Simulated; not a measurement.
# ScAlN2 (wurtzite [0001] superlattice): converging the G0W0 gap

How do accuracy and time trade against each other in G0W0 on ScAlN2 (wurtzite [0001] superlattice)?

Calculated with an electronic-structure code; G0W0 on PBEsol, plane waves, PAW; PAW set soft_1.

## 1. The structure

The cell holds 12 atoms: 3 Al, 6 N and 3 Sc. Its edges and angles: a = 3.297 Å, b = 3.297 Å, c = 15.602 Å, α = 90.0°, β = 90.0°, γ = 120.0°. It derives from AlN. Regions: AlN, 6 atoms (3 Al and 3 N); ScN, 6 atoms (3 Sc and 3 N). The structure's axis is c.

Structure file:

```cif
data_structure
_symmetry_space_group_name_H-M 'P 1'
_symmetry_Int_Tables_number 1
_cell_length_a 3.2967
_cell_length_b 3.2967
_cell_length_c 15.6018
_cell_angle_alpha 90.000
_cell_angle_beta 90.000
_cell_angle_gamma 120.000
_cell_volume 146.85
loop_
_atom_site_label
_atom_site_type_symbol
_atom_site_fract_x
_atom_site_fract_y
_atom_site_fract_z
_atom_site_occupancy
Al1 Al 0.33333 0.66667 0.02112 1
N2 N 0.33333 0.66667 0.14278 1
Al3 Al 0.66667 0.33333 0.17432 1
N4 N 0.66667 0.33333 0.29619 1
Al5 Al 0.33333 0.66667 0.32770 1
N6 N 0.33333 0.66667 0.44832 1
Sc7 Sc 0.66667 0.33333 0.49056 1
N8 N 0.66667 0.33333 0.62604 1
Sc9 Sc 0.33333 0.66667 0.67091 1
N10 N 0.33333 0.66667 0.80628 1
Sc11 Sc 0.66667 0.33333 0.85133 1
N12 N 0.66667 0.33333 0.98824 1
```

The structure was relaxed with PBEsol. The runs that relaxed it are not among those shown.

## 2. 97 empty bands, screening to 44 eV

Now the one-shot GW correction: screening in the RPA, then the self-energy of the levels asked for. This step takes PAW set soft_1 files.

input.yaml reads:

```yaml
crystal:
  lattice:
    - [3.2967287773, 0.0, 0.0]
    - [-1.6483643887, 2.8550508705, 0.0]
    - [0.0, 0.0, 15.6017762294]
  atoms:
    - { symbol: Al, position: [0.3333333333, 0.6666666667, 0.0211159603] }
    - { symbol: "N", position: [0.3333333333, 0.6666666667, 0.1427762209] }
    - { symbol: Al, position: [0.6666666667, 0.3333333333, 0.1743226784] }
    - { symbol: "N", position: [0.6666666667, 0.3333333333, 0.2961938359] }
    - { symbol: Al, position: [0.3333333333, 0.6666666667, 0.3277048336] }
    - { symbol: "N", position: [0.3333333333, 0.6666666667, 0.4483246449] }
    - { symbol: Sc, position: [0.6666666667, 0.3333333333, 0.4905576048] }
    - { symbol: "N", position: [0.6666666667, 0.3333333333, 0.6260444802] }
    - { symbol: Sc, position: [0.3333333333, 0.6666666667, 0.6709052438] }
    - { symbol: "N", position: [0.3333333333, 0.6666666667, 0.8062839737] }
    - { symbol: Sc, position: [0.6666666667, 0.3333333333, 0.8513274535] }
    - { symbol: "N", position: [0.6666666667, 0.3333333333, 0.9882413845] }
kpoints:
  mp_grid: { grid: [6, 6, 2] }
hamiltonian:
  xc: pbesol
  pseudopotentials: { kind: paw, paw: { folder: soft_1 }, xc_functional: pbe }
scf:
  occupations: { method: fixed }
gw:
  n_empty_bands: 97
  ecut_chi: 44
  qp_bands: [v4, c4]
  qp_kpoints: band_edges
  screening: { model: contour_deformation }
```

Launch:

```sh
dft run input.yaml --threads 8 --pin off --max-ram 17510MiB --backend cpu --events-out ev --progress --plain --runs-dir out
```

Numbers of over 12 decimals in the logs are rounded to 6 here.

Log:

```text
Engine: dft, aarch64-unknown-linux-gnu
Pseudopotentials: kind: paw
Pseudopotential: Al, paw, valence charge 3, recommended cutoff 420 eV (normal), soft_1/Al.paw
Pseudopotential: N, paw, valence charge 5, recommended cutoff 420 eV (normal), soft_1/N.paw
Pseudopotential: Sc, paw, valence charge 11, recommended cutoff 420 eV (normal), soft_1/Sc.paw
Functional definition: PBEsol
  exchange = pbesol_x
  correlation = pbesol_c
Crystal: 12 atoms, lattice volume = 146.849 Å³
Basis set: ecut = 420 eV, 2933 PW (Γ)
Bands: 48, of which v1, the nominal top of the filled ones, is band 36 counted from 1 (35 counted from 0)
Symmetry: 6 space group operations
Space group: P3m1 (ITA 156), of the structure as read, at distance tolerance 5.3e-5 Å
k-points: 14 of 72 (time reversal used)
Non-local potential: Al, projectors of the file, l = 0: 2, l = 1: 2, l = 2: 1
Non-local potential: N, projectors of the file, l = 0: 2, l = 1: 2, l = 2: 1
Non-local potential: Sc, projectors of the file, l = 0: 3, l = 1: 2, l = 2: 3, l = 3: 1
PAW form: soft (Blöchl's): semilocal exchange-correlation on the pseudo side does not see the compensation charge
PAW frozen core: Al, regenerated for the run's functional, and the local potential with it (the file was generated under x = pbe(κ = 0.804, μ = 0.219515), c = pbe(β = 0.066725))
PAW frozen core: N, regenerated for the run's functional, and the local potential with it (the file was generated under x = pbe(κ = 0.804, μ = 0.219515), c = pbe(β = 0.066725))
PAW frozen core: Sc, regenerated for the run's functional, and the local potential with it (the file was generated under x = pbe(κ = 0.804, μ = 0.219515), c = pbe(β = 0.066725))
PAW one-centre angular grid: Al, 110 points (default); XC on 64 Gauss nodes
PAW one-centre angular grid: N, 110 points (default); XC on 64 Gauss nodes
PAW one-centre angular grid: Sc, 590 points (default); XC on 64 Gauss nodes
Initial density: superposition of atomic densities (chi_scale 0.1, normalization cell, long waves of neutral atoms (reshape's long-wave potential 4.94 eV rms, cloud 2.41 Å wide))
Initial wavefunctions: pseudopotential atomic-orbital guess
Functional: x = pbesol(κ = 0.804, μ = 0.123457), c = pbesol(β = 0.046)
SCF iter   1: F=—  HF=-10202.498131 eV  |F-HF|=—  |Δ(HF+E_count)|=         —  Δρ=9.51e-2  dr2=1.92e1  ethr=3.10e-3  ⟨swp⟩=4.1  Hψ=2316  notcnv=0  defer=91
preconditioner: auto → Resta (q_TF=auto, 2.423 Å⁻¹)  ε∞=5.9  [insulator: Δε(μ)=2.466 eV  Ē_g=9.616 eV  n_scr=42 (ndim 8)  ℏωp=21.2 eV  f_vac=0.000  ε∞_Penn≈5.9]
SCF iter   2: F=—  HF=-10197.845183 eV  |F-HF|=—  |Δ(HF+E_count)|=    4.65e0  Δρ=4.32e-2  dr2=3.07e0  ethr=3.10e-3  ⟨swp⟩=2.1  Hψ=1221  notcnv=0  defer=102
SCF iter   3: F=—  HF=-10197.219324 eV  |F-HF|=—  |Δ(HF+E_count)|=   6.26e-1  Δρ=2.17e-2  dr2=8.73e-1  ethr=3.10e-3  ⟨swp⟩=2.6  Hψ=1154  notcnv=0  defer=118
SCF iter   4: F=—  HF=-10197.051731 eV  |F-HF|=—  |Δ(HF+E_count)|=   1.68e-1  Δρ=7.33e-3  dr2=7.48e-2  ethr=1.21e-3  ⟨swp⟩=2.4  Hψ=876  notcnv=0  defer=138
SCF iter   5: F=—  HF=-10197.043687 eV  |F-HF|=—  |Δ(HF+E_count)|=   8.04e-3  Δρ=2.33e-3  dr2=9.02e-3  ethr=1.04e-4  ⟨swp⟩=2.2  Hψ=1095  notcnv=0  defer=134
SCF iter   6: F=—  HF=-10197.044244 eV  |F-HF|=—  |Δ(HF+E_count)|=   5.56e-4  Δρ=8.04e-4  dr2=1.00e-3  ethr=1.25e-5  ⟨swp⟩=2.1  Hψ=894  notcnv=0  defer=140
SCF iter   7: F=—  HF=-10197.044642 eV  |F-HF|=—  |Δ(HF+E_count)|=   3.99e-4  Δρ=5.27e-4  dr2=4.56e-4  ethr=1.39e-6  ⟨swp⟩=2.0  Hψ=903  notcnv=0  defer=140
SCF iter   8: F=—  HF=-10197.044567 eV  |F-HF|=—  |Δ(HF+E_count)|=   7.47e-5  Δρ=1.06e-4  dr2=1.66e-5  ethr=6.33e-7  ⟨swp⟩=2.0  Hψ=875  notcnv=0  defer=121
SCF iter   9: F=—  HF=-10197.044570 eV  |F-HF|=—  |Δ(HF+E_count)|=   2.70e-6  Δρ=3.11e-5  dr2=1.47e-6  ethr=2.31e-8  ⟨swp⟩=2.0  Hψ=917  notcnv=0  defer=110
SCF iter  10: F=—  HF=-10197.044570 eV  |F-HF|=—  |Δ(HF+E_count)|=   6.92e-8  Δρ=1.74e-5  dr2=5.08e-7  ethr=2.05e-9  ⟨swp⟩=2.0  Hψ=919  notcnv=0  defer=110
SCF iter  11: F=-10197.044570 eV  HF=-10197.044570 eV  |F-HF|=1.22e-10  |Δ(HF+E_count)|=   8.77e-8  Δρ=4.34e-6  dr2=2.69e-8  ethr=1.39e-10  ⟨swp⟩=12.5  Hψ=3262  notcnv=0
SCF 1 converged in 11 iterations: F = -10197.044570 eV  dr2 = 2.69e-8
  greatest PAW one-centre occupation: 0.998 electrons in one spin orbital (limit 2), on the Sc atom at site 10 (counted from 0), in its partial waves of l = 0
NSCF: frozen V_eff on 14 k-points
G₀W₀ screening: q 1/14
[... further progress lines ...]
SCF converged after 11 iterations
Free energy (F): -10197.044570 eV
Harris-Foulkes:  -10197.044570 eV  (|F-HF|=1.22e-10)
Internal energy: -10197.044570 eV  (E = F + TS)
E sigma→0 (E₀):  -10197.044570 eV
Fermi energy:    7.823337 eV
--- Per-component energies (eV) ---
  E_band       = -390.890969
  E_kinetic    = 1480.290851
  E_local      = -5952.076890  (includes V_loc(G=0)·N_el)
  E_nonlocal   = 663.004954
  E_hartree    = 2463.004518
  E_xc         = -729.209900
  E_vxc        = -864.215826  (∫ρ·V_xc dr)
  E_paw        = -5007.303770  (= ΣΔE_a)
  E_vpaw       = -643.909684  (= ΣTr[D̂ρ^β])
  E_aug_tail   = 0.005436  (compensation charges beyond the density's cutoff)
  E_ewald      = -3115.372854
  E_core_change = 0.613086  (= ΣΔE_core)
  E_smearing   = -0.000000  (= −TS)
  E_closure    = 0.000000  (closes the sum)
  Σ components = -10197.044570   (vs F -10197.044570, Δ=0.00e0)
--- Band table (eV; the first three rows and the last of 14) ---
  k-point 0: bands = [... 32 lower, 7.0181, 7.3396, 7.3396, 7.6067, 11.1103, 12.3615, 12.3790, 12.3790, ... 8 higher]
  k-point 1: bands = [... 32 lower, 7.0140, 7.3403, 7.3403, 7.5506, 11.2170, 12.0921, 12.3790, 12.3790, ... 8 higher]
  k-point 2: bands = [... 32 lower, 6.9629, 7.0048, 7.3011, 7.6896, 11.6666, 12.2199, 12.3055, 12.4738, ... 8 higher]
  k-point 13: bands = [... 32 lower, 7.0576, 7.3043, 7.4736, 7.8233, 10.6524, 11.1079, 11.4573, 11.9357, ... 8 higher]
--- G₀W₀: contour deformation, 6 samples at zero and on the imaginary axis and 2 off it, 72 q-points, 97 empty bands' worth ---
  eigenvalues of the whole cell's RPA ε∞ on this k-mesh (on a slab, of 1 + 4πα/V) = 5.6495, 5.7220, 5.7220; static W/v taken at q = 0 is 0.174952
  bands read: the sum over 133 bands ends inside a degenerate multiplet in 2 slots, whose members it reads at an even weight; the widest, k=0: bands 133 to 134 (counted from 1) at 1/2 each
  gw.qp_kpoints: band_edges: 14 of 14 stored k-points solved, in 1 pass; an edge of the gap read off the rows below is read off those points alone
  `?` marks the rows in doubt; gw_qp.tsv's column doubts and the gw_qp event give each row's grounds
    ik  band        ε_KS         Σx   Σc(E_QP)       V_xc       Z   E_QP_lin       E_QP  E_QP is
     0    33      7.0181   -20.9030     3.7994   -17.0604  0.7683     6.9748     6.9748  root
     0    34      7.3396   -21.0164     3.8018   -17.1403  0.7745     7.2653     7.2654  root
     0    35      7.3396   -21.0164     3.8018   -17.1403  0.7745     7.2653     7.2654  root
     0    36      7.6067   -20.9612     3.6937   -17.2855  0.7701     7.6247     7.6247  root
     0    37     11.1103    -9.0556    -3.5585   -13.4739  0.8097    11.9775    11.9702  root
     0    38     12.3615    -9.6447    -3.7427   -14.5384  0.8008    13.5283    13.5124  root
     0    39     12.3790   -10.2261    -5.9913   -18.2386  0.7501    14.5058    14.4002  root ?
     0    40     12.3790   -10.2261    -5.9913   -18.2386  0.7501    14.5058    14.4002  root ?
     1    33      7.0140   -20.8968     3.8022   -17.0430  0.7688     6.9624     6.9624  root
     1    34      7.3403   -21.0163     3.8010   -17.1421  0.7744     7.2671     7.2671  root
     1    35      7.3403   -21.0163     3.8010   -17.1421  0.7744     7.2671     7.2671  root
     1    36      7.5506   -20.7282     3.6482   -17.0566  0.7711     7.5272     7.5272  root
     1    37     11.2170    -9.3675    -3.5045   -13.7856  0.8073    12.1390    12.1306  root
     1    38     12.0921    -9.0040    -3.7188   -13.6855  0.8056    13.0652    13.0548  root
     1    39     12.3790   -10.2257    -5.9905   -18.2372  0.7501    14.5055    14.3999  root ?
     1    40     12.3790   -10.2257    -5.9905   -18.2372  0.7501    14.5055    14.3999  root ?
     2    33      6.9629   -21.0652     3.8019   -17.3735  0.7567     7.0729     7.0731  root
     2    34      7.0048   -20.7436     3.8193   -16.8663  0.7653     6.9467     6.9467  root
     2    35      7.3011   -21.0948     3.8007   -17.2671  0.7708     7.2740     7.2740  root
     2    36      7.6896   -21.2429     3.7994   -17.4672  0.7703     7.7133     7.7133  root
     2    37     11.6666    -9.7090    -5.2348   -16.7553  0.7686    13.5422    13.4780  root
     2    38     12.2199    -9.4825    -3.9014   -14.5650  0.7921    13.4203    13.4010  root
     2    39     12.3055   -10.1658    -5.8870   -18.0556  0.7532    14.4079    14.3083  root
     2    40     12.4738    -9.8756    -5.3071   -16.9759  0.7628    14.3376    14.2669  root
     3    33      6.9327   -21.0430     3.8203   -17.2982  0.7584     7.0080     7.0081  root
     3    34      7.0303   -20.8033     3.8204   -16.9419  0.7650     6.9893     6.9893  root
     3    35      7.3037   -21.0974     3.7989   -17.2751  0.7706     7.2804     7.2804  root
     3    36      7.6793   -21.2088     3.7949   -17.4305  0.7705     7.6960     7.6960  root
[...]
4    40     12.6449   -10.4394    -6.0005   -18.4709  0.7474    14.7892    14.6759  root ?
[...]
5    40     12.6465   -10.4454    -6.0022   -18.4791  0.7473    14.7915    14.6780  root ?
[...]
13    33      7.0576   -21.0660     3.8964   -17.1878  0.7590     7.0758     7.0758  root
    13    34      7.3043   -20.8159     3.5651   -17.4622  0.7543     7.5152     7.5158  root
    13    35      7.4736   -21.1081     3.6888   -17.5808  0.7579     7.6347     7.6351  root
    13    36      7.8233   -21.3372     3.7150   -17.7536  0.7638     7.9546     7.9548  root
    13    37     10.6524    -9.1946    -4.5031   -15.2342  0.7824    12.2243    12.1888  root
    13    38     11.1079    -9.7379    -4.5016   -15.8411  0.7800    12.7488    12.7095  root
    13    39     11.4573    -9.2685    -4.6180   -15.4509  0.7822    13.0596    13.0216  root
    13    40     11.9357   -10.2956    -5.0353   -17.1816  0.7683    13.8520    13.7862  root
```

Wall time 96 s (8 threads of Arm Neoverse N1, shared host); peak memory 1.3 GiB; 11 min of CPU time.

The column dr2 measures how far the density is from self-consistency, as an energy; F and HF (Harris–Foulkes) agree once it is small.

This step gave:

```
bands summed                                 : 133
RPA ε∞ on this mesh (eigenvalues)            : 5.649, 5.722, 5.722
plane waves in the screening matrix          : 95
q-points in the mesh                         : 72
G0W0 gap on the mesh                         : 4.003 eV
k of the valence top                         : 0, -0.5, -0.5
k of the conduction bottom                   : 0, 0, 0
starting gap on the mesh                     : 2.828 eV
Z at the valence top                         : 0.7587
Z at the conduction bottom                   : 0.8097
least direct G0W0 gap on the computed points : 4.142 eV
```

The gap on the mesh goes from 2.83 eV to 4.00 eV, a correction of +1.17 eV, though a band edge has moved to another state.

## 3. 384 empty bands, screening to 110 eV

Bands and screening cutoff are moved together, since each hides the error of the other.

Changes to input.yaml since step 2:

```diff
@@ -26,4 +26,4 @@
 gw:
-  n_empty_bands: 97
-  ecut_chi: 44
+  n_empty_bands: 384
+  ecut_chi: 110.0
   qp_bands: [v4, c4]
```

Log:

```text
[...]
Crystal: 12 atoms, lattice volume = 146.849 Å³
Basis set: ecut = 420 eV, 2933 PW (Γ)
Bands: 48, of which v1, the nominal top of the filled ones, is band 36 counted from 1 (35 counted from 0)
[... 1 set-up line as in the run before ...]
[...]
k-points: 14 of 72 (time reversal used)
[...]
SCF iter   1: F=—  HF=-10202.498131 eV  |F-HF|=—  |Δ(HF+E_count)|=         —  Δρ=9.51e-2  dr2=1.92e1  ethr=3.10e-3  ⟨swp⟩=4.1  Hψ=2316  notcnv=0  defer=91
[...]
SCF iter  11: F=-10197.044570 eV  HF=-10197.044570 eV  |F-HF|=1.22e-10  |Δ(HF+E_count)|=   8.77e-8  Δρ=4.34e-6  dr2=2.69e-8  ethr=1.39e-10  ⟨swp⟩=12.5  Hψ=3262  notcnv=0
SCF 1 converged in 11 iterations: F = -10197.044570 eV  dr2 = 2.69e-8
[...]
NSCF: frozen V_eff on 14 k-points
G₀W₀ screening: q 1/14
[... further progress lines ...]
SCF converged after 11 iterations
Free energy (F): -10197.044570 eV
[...]
Internal energy: -10197.044570 eV  (E = F + TS)
E sigma→0 (E₀):  -10197.044570 eV
Fermi energy:    7.823337 eV
[...]
--- Band table (eV; the first three rows and the last of 14) ---
  k-point 0: bands = [... 32 lower, 7.0181, 7.3396, 7.3396, 7.6067, 11.1103, 12.3615, 12.3790, 12.3790, ... 8 higher]
  k-point 1: bands = [... 32 lower, 7.0140, 7.3403, 7.3403, 7.5506, 11.2170, 12.0921, 12.3790, 12.3790, ... 8 higher]
  k-point 2: bands = [... 32 lower, 6.9629, 7.0048, 7.3011, 7.6896, 11.6666, 12.2199, 12.3055, 12.4738, ... 8 higher]
  k-point 13: bands = [... 32 lower, 7.0576, 7.3043, 7.4736, 7.8233, 10.6524, 11.1079, 11.4573, 11.9357, ... 8 higher]
[...]
0    33      7.0181   -20.9030     3.2447   -17.0604  0.7587     6.4155     6.4202  root
     0    34      7.3396   -21.0164     3.2333   -17.1403  0.7646     6.6918     6.6969  root
     0    35      7.3396   -21.0164     3.2333   -17.1403  0.7646     6.6918     6.6969  root
     0    36      7.6067   -20.9612     3.1452   -17.2855  0.7602     7.0726     7.0762  root
     0    37     11.1103    -9.0556    -3.7943   -13.4739  0.8011    11.7380    11.7344  root
     0    38     12.3615    -9.6447    -4.0865   -14.5384  0.7919    13.1759    13.1686  root
     0    39     12.3790   -10.2261    -6.5494   -18.2386  0.7437    13.8903    13.8421  root
     0    40     12.3790   -10.2261    -6.5494   -18.2386  0.7437    13.8903    13.8421  root
[...]
13    37     10.6524    -9.1946    -4.9850   -15.2342  0.7764    11.7224    11.7069  root
    13    38     11.1079    -9.7379    -5.0091   -15.8411  0.7732    12.2188    12.2019  root
    13    39     11.4573    -9.2685    -5.1115   -15.4509  0.7759    12.5447    12.5281  root
    13    40     11.9357   -10.2956    -5.5882   -17.1816  0.7612    13.2625    13.2334  root
```

Elapsed: 13 min, on 8 threads; peak memory 4.7 GiB; 1.6 h of CPU time.

This step gave:

| Property | Result |
| --- | --- |
| bands summed | 420 |
| RPA ε∞ on this mesh (eigenvalues) | 5.522, 5.608, 5.608 |
| plane waves in the screening matrix | 381 |
| q-points in the mesh | 72 |
| G0W0 gap on the mesh | 4.262 eV |
| k of the valence top | 0, -0.5, -0.5 |
| k of the conduction bottom | 0, -0.5, -0.5 |
| starting gap on the mesh | 2.828 eV |
| Z at the valence top | 0.7482 |
| Z at the conduction bottom | 0.7830 |
| least direct G0W0 gap on the computed points | 4.262 eV |

Against the run with 6×6×2 mesh, 97 empty bands, screening to 44 eV, PAW set soft_1 files, the gap moves by +0.26 eV.

## 4. The runs together

Times are wall times on 8 threads of Arm Neoverse N1, shared host, good to a factor of about two.

| mesh | files | frequency | bands summed | cutoff (eV) | start (eV) | G0W0 (eV) | time | host memory (GiB) |
| --- | --- | --- | --- | --- | --- | --- | --- | --- |
| 6×6×2 | PAW set soft_1 | contour deformation | 133 | 44 | 2.828 | 4.003 | 96 s | 1.3 |
| 6×6×2 | PAW set soft_1 | contour deformation | 420 | 110 | 2.828 | 4.262 | 13 min | 4.7 |

The parts of the quasiparticle energy at the two band edges (eV; QP = start + Σx + Σc − Vxc):

| run | edge | start | Σx | Σc | Vxc | Z | QP |
| --- | --- | --- | --- | --- | --- | --- | --- |
| 133 bands | valence top | 7.74 | -21.61 | 3.75 | -18.09 | 0.76 | 7.97 |
| 133 bands | conduction bottom | 11.11 | -9.06 | -3.56 | -13.47 | 0.81 | 11.97 |
| 420 bands | valence top | 7.74 | -21.61 | 3.20 | -18.09 | 0.75 | 7.42 |
| 420 bands | conduction bottom | 10.79 | -8.31 | -4.86 | -14.06 | 0.78 | 11.68 |

 Where G0W0 reorders the edges (133 bands and 420 bands), the two states listed lie further apart at the start than the starting gap.

## 5. Outcome

| Item | Value |
| --- | --- |
| 133 bands, 44 eV | 4.003 eV |
| 420 bands, 110 eV | 4.262 eV |
| mesh and start | 6×6×2, PBEsol |

From 133 to 420 bands the gap moves by +0.26 eV while the time grows 7.9-fold. The states at the edges change along the series or lie close to crossing, so no limit is drawn from it.

[Paths, hosts, dates, memory and timing lines, banners, echoed tables and standing remarks are left out of the program output.]

[Logs are printed without paths, hosts, clocks, repeated set-up lines and the standing remarks that a program may print on its own settings, such as how far it seeks lower states.]

[Runs of the session that timed out or met a known fault of the program may be left out.]

[Cells called generated may have been cut or substituted from an entry of the Crystallography Open Database or the Materials Project.]

[Hosts, paths, dates, database ids (printed as entryN), source tags and the programs' standing remarks are cut or masked in the printed files.]
